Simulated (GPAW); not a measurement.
## Magnetic state of 1 ML Cr on Cu(001), 3 substrate layers from several starts

Does 1 ML Cr on Cu(001), 3 substrate layers prefer parallel or opposed moments, or none?

Calculated with GPAW 26.7.0; PBE; plane waves with GPAW's PAW setups, scalar-relativistic.

Report form: the programs' logs are mostly left out.

## (1) The structure

The cell holds 4 atoms: 3 Cu and 1 Cr. Cell: a = 2.556 Å, b = 2.556 Å, c = 19.425 Å, α = 90.0°, β = 90.0°, γ = 90.0°. pseudomorphic film on the substrate's lattice, hard-sphere layer spacings, unrelaxed, 14 A of vacuum. Vacuum lies along c.

As a file:

```
Cu Cr
1.0
     2.55619    0.00000    0.00000
     0.00000    2.55619    0.00000
     0.00000    0.00000   19.42519
Cu Cr
3 1
Direct
  0.00000 0.00000 0.36036
  0.50000 0.50000 0.45341
  0.00000 0.00000 0.54646
  0.50000 0.50000 0.63964
```

## (2) Order 1, typed as ferro +

Parallel moments need no larger cell; this start tests for a ferromagnetic state only.

order1.py

```python
import json
import numpy as np
from ase import Atoms
from ase.parallel import paropen, parprint
from gpaw import GPAW

atoms = Atoms(['Cu', 'Cu', 'Cu', 'Cr'],
    cell=[[2.556191, 0.0, 0.0],
         [0.0, 2.556191, 0.0],
         [0.0, 0.0, 19.425192]],
    scaled_positions=[[0.0, 0.0, 0.360357],
         [0.5, 0.5, 0.453406],
         [0.0, 0.0, 0.546455],
         [0.5, 0.5, 0.639643]],
    pbc=True,
    magmoms=[0.0, 0.0, 0.0, 2.5])
atoms.calc = GPAW(mode={'name': 'pw', 'ecut': 500},
    xc='PBE',
    kpts={'size': (14, 14, 1), 'gamma': True},
    occupations={'name': 'fermi-dirac', 'width': 0.05},
    convergence={'density': 1e-05, 'energy': 1e-05},
    maxiter=250,
    symmetry={'tolerance': 1e-4},
    txt='order1.txt')
e = atoms.get_potential_energy(force_consistent=True)
res = {'free_energy': e, 'energy_sigma0': atoms.get_potential_energy(), 'fermi_energy': atoms.calc.get_fermi_level()}
res['moments'] = atoms.get_magnetic_moments().tolist()
res['total'] = atoms.get_magnetic_moment()
parprint('site moments (muB):', np.round(res['moments'], 3))
parprint(f"total moment: {res['total']:.3f} muB")
parprint(f'free energy: {e:.6f} eV')
atoms.calc.write('order1.gpw')
with paropen('results.json', 'w') as f:
    json.dump(res, f)
```

On the command line:

```console
OMP_NUM_THREADS=1 mpirun -n 4 gpaw python order1.py > order1.log
```

Run time: 84 s. Hardware: 4 MPI ranks of Arm Neoverse V1, shared host; peak memory 0.93 GiB; 5.6 min of CPU time.

Spin moment in the augmentation sphere by atom:

```csv
atom,spin moment in the augmentation sphere (μB)
Cu1,0.001
Cu2,-0.004
Cu3,0.026
Cr4,0.775
```

This step gave:

```yaml
magnetization: 0.9204 μB
final_state: ferromagnetic
```

After 30 cycles the largest moment stands at 0.775 μB.

## (3) Start 2: antiferro q=(0,1/2,0) +-

Reversing part of the moments tests the sign of the couplings between them.

This order needs a doubled cell of 8 atoms. Its mesh is chosen so that both cells sample the same points.

order2.py

```python
import json
import numpy as np
from ase import Atoms
from ase.parallel import paropen, parprint
from gpaw import GPAW

atoms = Atoms(['Cu', 'Cu', 'Cu', 'Cu', 'Cu', 'Cu', 'Cr', 'Cr'],
    cell=[[2.556191, 0.0, 0.0],
         [0.0, 5.112382, 0.0],
         [0.0, 0.0, 19.425192]],
    scaled_positions=[[0.0, 0.0, 0.360357],
         [0.0, 0.5, 0.360357],
         [0.5, 0.25, 0.453406],
         [0.5, 0.75, 0.453406],
         [0.0, 0.0, 0.546455],
         [0.0, 0.5, 0.546455],
         [0.5, 0.25, 0.639643],
         [0.5, 0.75, 0.639643]],
    pbc=True,
    magmoms=[0.0, 0.0, 0.0, 0.0, 0.0, 0.0, 2.5, -2.5])
atoms.calc = GPAW(mode={'name': 'pw', 'ecut': 500},
    xc='PBE',
    kpts={'size': (14, 7, 1), 'gamma': True},
    occupations={'name': 'fermi-dirac', 'width': 0.05},
    convergence={'density': 1e-05, 'energy': 1e-05},
    maxiter=250,
    symmetry={'tolerance': 1e-4},
    txt='order2.txt')
e = atoms.get_potential_energy(force_consistent=True)
res = {'free_energy': e, 'energy_sigma0': atoms.get_potential_energy(), 'fermi_energy': atoms.calc.get_fermi_level()}
res['moments'] = atoms.get_magnetic_moments().tolist()
res['total'] = atoms.get_magnetic_moment()
parprint('site moments (muB):', np.round(res['moments'], 3))
parprint(f"total moment: {res['total']:.3f} muB")
parprint(f'free energy: {e:.6f} eV')
atoms.calc.write('order2.gpw')
with paropen('results.json', 'w') as f:
    json.dump(res, f)
```

On the command line:

```console
OMP_NUM_THREADS=1 mpirun -n 4 gpaw python order2.py > order2.log
```

It took 7.4 min on 4 MPI ranks; peak memory 1.4 GiB.

Spin moment in the augmentation sphere by atom:

```csv
atom,spin moment in the augmentation sphere (μB)
Cu1,0.00
Cu2,0.00
Cu3,0.00
Cu4,0.00
Cu5,0.00
Cu6,0.00
Cr7,2.67
Cr8,-2.67
```

This step gave:

```
magnetization : 0 μB
final state   : antiferromagnetic
```

It lies 299 meV a seeded atom under the first start, and its largest moment is 2.67 μB against 0.775 μB.

## (4) Run 3 (antiferro q=(1/2,1/2,0) +-)

Another pattern of signs weighs the neighbour shells otherwise.

The cell is doubled to 8 atoms to hold this order. Its mesh is chosen so that both cells sample the same points.

order3.py

```python
import json
import numpy as np
from ase import Atoms
from ase.parallel import paropen, parprint
from gpaw import GPAW

atoms = Atoms(['Cu', 'Cu', 'Cu', 'Cu', 'Cu', 'Cu', 'Cr', 'Cr'],
    cell=[[5.112382, 0.0, 0.0],
         [2.556191, 2.556191, 0.0],
         [0.0, 0.0, 19.425192]],
    scaled_positions=[[0.0, 0.0, 0.360357],
         [0.5, 0.0, 0.360357],
         [0.0, 0.5, 0.453406],
         [0.5, 0.5, 0.453406],
         [0.0, 0.0, 0.546455],
         [0.5, 0.0, 0.546455],
         [0.0, 0.5, 0.639643],
         [0.5, 0.5, 0.639643]],
    pbc=True,
    magmoms=[0.0, 0.0, 0.0, 0.0, 0.0, 0.0, 2.5, -2.5])
atoms.calc = GPAW(mode={'name': 'pw', 'ecut': 500},
    xc='PBE',
    kpts={'size': (7, 14, 1), 'gamma': True},
    occupations={'name': 'fermi-dirac', 'width': 0.05},
    convergence={'density': 1e-05, 'energy': 1e-05},
    maxiter=250,
    symmetry={'tolerance': 1e-4},
    txt='order3.txt')
e = atoms.get_potential_energy(force_consistent=True)
res = {'free_energy': e, 'energy_sigma0': atoms.get_potential_energy(), 'fermi_energy': atoms.calc.get_fermi_level()}
res['moments'] = atoms.get_magnetic_moments().tolist()
res['total'] = atoms.get_magnetic_moment()
parprint('site moments (muB):', np.round(res['moments'], 3))
parprint(f"total moment: {res['total']:.3f} muB")
parprint(f'free energy: {e:.6f} eV')
atoms.calc.write('order3.gpw')
with paropen('results.json', 'w') as f:
    json.dump(res, f)
```

On the command line:

```console
OMP_NUM_THREADS=1 mpirun -n 4 gpaw python order3.py > order3.log
```

Wall time 9.2 min (4 MPI ranks); peak memory 1.8 GiB.

Spin moment in the augmentation sphere by atom:

```csv
atom,spin moment in the augmentation sphere (μB)
Cu1,0.00
Cu2,0.00
Cu3,-0.03
Cu4,0.03
Cu5,0.00
Cu6,0.00
Cr7,2.91
Cr8,-2.91
```

This step gave:

```yaml
magnetization: 0 μB
final_state: antiferromagnetic
```

It lies 599 meV a seeded atom under the first start, and its largest moment is 2.91 μB against 0.775 μB.

## (5) Order 4, typed as no spin polarisation

A run without seeds gives the energy of the state without moments.

nospin.py

```python
import json
import numpy as np
from ase import Atoms
from ase.parallel import paropen, parprint
from gpaw import GPAW

atoms = Atoms(['Cu', 'Cu', 'Cu', 'Cr'],
    cell=[[2.556191, 0.0, 0.0],
         [0.0, 2.556191, 0.0],
         [0.0, 0.0, 19.425192]],
    scaled_positions=[[0.0, 0.0, 0.360357],
         [0.5, 0.5, 0.453406],
         [0.0, 0.0, 0.546455],
         [0.5, 0.5, 0.639643]],
    pbc=True)
atoms.calc = GPAW(mode={'name': 'pw', 'ecut': 500},
    xc='PBE',
    kpts={'size': (14, 14, 1), 'gamma': True},
    occupations={'name': 'fermi-dirac', 'width': 0.05},
    convergence={'density': 1e-05, 'energy': 1e-05},
    maxiter=250,
    symmetry={'tolerance': 1e-4},
    txt='nospin.txt')
e = atoms.get_potential_energy(force_consistent=True)
res = {'free_energy': e, 'energy_sigma0': atoms.get_potential_energy(), 'fermi_energy': atoms.calc.get_fermi_level()}
parprint(f'free energy: {e:.6f} eV')
atoms.calc.write('nospin.gpw')
with paropen('results.json', 'w') as f:
    json.dump(res, f)
```

On the command line:

```console
OMP_NUM_THREADS=1 mpirun -n 4 gpaw python nospin.py > nospin.log
```

Run time: 29 s. Hardware: 4 MPI ranks; peak memory 0.79 GiB; 1.9 min of CPU time.

This step gave:

```
final state : non-magnetic (no spin polarisation)
```

It lies 6.37 meV a seeded atom under the first start.

## (6) The states side by side

These are free energies at a smearing of 0.05 eV, so its entropy term is in the differences. They are divided by the number of seeded atoms, so that cells of unlike size compare. Wavevectors q in the names are fractions of the reciprocal vectors of the first run's cell.

Orders:

```csv
start,final state,typed order kept,energy over the lowest (meV a seeded atom),largest site moment (μB),net moment (μB a primitive cell),mesh matched,CPU time (s)
ferro +,ferromagnetic,yes,598.7,0.7752,0.9204,yes,334
"antiferro q=(0,1/2,0) +-",antiferromagnetic,yes,299.9,2.668,2.84e-4,yes,1768
"antiferro q=(1/2,1/2,0) +-",antiferromagnetic,yes,0,2.914,0,yes,2211
no spin polarisation,non-magnetic,-,592.3,0,0,yes,116.3
```

## (7) What came out

* lowest state found: antiferromagnetic (typed antiferro q=(1/2,1/2,0) +-)
* largest site moment: 2.91 μB
* next state: antiferromagnetic, 300 meV a seeded atom higher
* energy gained by spin polarisation: 592 meV a seeded atom

**Reading.** The lowest state found is antiferromagnetic, reached from the start antiferro q=(1/2,1/2,0) +-, with moments up to 2.91 μB. The next state costs 300 meV a seeded atom. This is the lowest of 4 finished starts, no proof of the ground state.

[Logs and program files are shortened in this print: banners, set-up blocks, solver, clock and traceback lines can be left out without a mark of their own.]

[Logs are printed without paths, hosts, clocks, repeated set-up lines and the standing remarks that a program may print on its own settings, such as how far it seeks lower states.]

[Hosts, paths, dates, database ids (printed as entryN), source tags and the programs' standing remarks are cut or masked in the printed files.]

[Where a cell is said to come from a database of computed structures, the database is the Materials Project.]
